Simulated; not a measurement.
Computed results, one entry a study.

### λ, α²F and ρ(T) of Cu-Os-Os-Cu stack of (100) layers

The cell holds 4 atoms: 2 Cu and 2 Os. Its edges and angles: a = 2.714 Å, b = 2.714 Å, c = 35.295 Å, α = 90.0°, β = 90.0°, γ = 90.0°. Vacuum lies along c.

| Quantity | Value |
| --- | --- |
| method | DFT PBE, scalar-relativistic, plane waves, PAW; PAW set soft_1 |
| program | unnamed code |
| settings of one run | cutoff 420 eV, 12×12×1 k-mesh, Methfessel-Paxton occupations, smearing width 0.2 eV, 16×16×1 scattering mesh, 3×3×1 q-mesh, PAW set soft 1 |
| cost | 10 runs, 53 min in all on 4 threads of Arm Neoverse V1, shared host (the runs of this entry) |
| notes | Values taken over the cell’s volume include its vacuum. The program’s warnings: eigensolver not converged and symmetry narrowed by fft grid. No spin–orbit coupling, which matters for Os. The structure is a hand-built model. By the run’s own test, which takes the component that moves most, the resistivity at 300 K moves by 6 % between its two finest scattering meshes, so it is not converged. In the run quoted no mode is imaginary at the wavevectors of the 3×3×1 mesh; wavevectors off that mesh are interpolated. Only scattering by harmonic phonons counts; impurities, grain boundaries and thermal expansion are left out. The structure was built by hand as an ordered model, and its stability against other phases was not tested. |
| run | PBE, q 3×3×1, k 12×12×1, scattering 16×16×1 |
| coupling constant λ | 0.444 |
| log mean phonon energy ħω_log | 15.5 meV |
| states at the Fermi level | 1.98 states/eV/spin/cell |
| sheet resistance at 300 K | 105 Ω per square |
| change between its two finest scattering meshes | λ 22 %, resistivity at 300 K 6 % |
| time of that run | 17 min |

On the last rung that gave a resistivity at the base settings (q 3×3×1, k 12×12×1, scattering 16×16×1), Cu-Os-Os-Cu stack of (100) layers has λ = 0.44 and a phonon-limited sheet resistance of 105 Ω per square at 300 K.

[Hosts, paths, dates, database ids (printed as entryN), source tags and the programs' standing remarks are cut or masked in the printed files.]
